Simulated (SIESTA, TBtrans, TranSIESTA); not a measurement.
## CO in line between two Pb chains as built, then relaxed: current against bias, fitted and tested on a withheld row

System: CO in line between two Pb chains as built, then relaxed, 10 Pb, 1 C and 1 O in the cell. Cell as run: a = 9.000, b = 9.000, c = 31.290 Å, angles 90.0, 90.0, 90.0°, 12 atoms.

Method: PBE, numerical atomic orbitals (DZP), PseudoDojo norm-conserving files converted to PSML; open system by non-equilibrium Green functions (SIESTA 5.4.2, TranSIESTA 5.4.2 and TBtrans 5.4.2). Spin-orbit coupling is left out.

Current through one cell, both spins, from the zero-bias transmission.

Results; the value marked ? is withheld:

```csv
bias (V),current (μA)
0,0.0
0.25,21.5
0.5,42.4
0.75,62.3
1,81.5
1.25,?
1.5,115.0
```

Q: Fit the rows given and predict the current at bias = 1.25 V.

**Law.** With a transmission fixed at zero bias and a window split evenly, the current is odd in the bias: the first term is the conductance and the next ones follow the change of the transmission across the window. In symbols, I = c1 V + c3 V³ + c5 V⁵, with current in μA.

**Fit.** Least squares on 5 rows gives c1 = 85.864, c3 = -4.7359 and c5 = 0.28882.

```csv
bias (V),computed,fit,computed − fit
0.25,21.5,21.39,0.11
0.5,42.4,42.35,0.05
0.75,62.3,62.47,-0.17
1,81.5,81.42,0.08
1.5,115.0,115.01,-0.01
```

In this fit the linear term is a conductance of 1.11 G₀ (G₀ = 77.48 μS).

**Prediction.** At bias = 1.25 V the law predicts 98.96 μA. The computed value is 100.5 μA, 1.54 above the prediction (1.6 % of it). The row lies between fitted rows, so this is an interpolation. The miss is 15 times the rms residual of the fit, 0.10.

So the prediction fails: the law follows the fitted rows but not this one.

Wall times in the study that this comes from, which may hold more runs than are used here (TBtrans, transmission, PBE, Pb10CO, 12 atoms, k-mesh 1×1×2, basis DZP, transverse mesh 1×1): 6 runs, 1.4 s each, on 4 MPI ranks of Arm Neoverse V2, shared host.

Each time is that of one step. Some steps read the files of earlier runs, which need not all be listed here.

[Logs are printed without paths, hosts, clocks, repeated set-up lines and the standing remarks that a program may print on its own settings, such as how far it seeks lower states.]

[Hosts, paths, dates, database ids (printed as entryN), source tags and the programs' standing remarks are cut or masked in the printed files.]
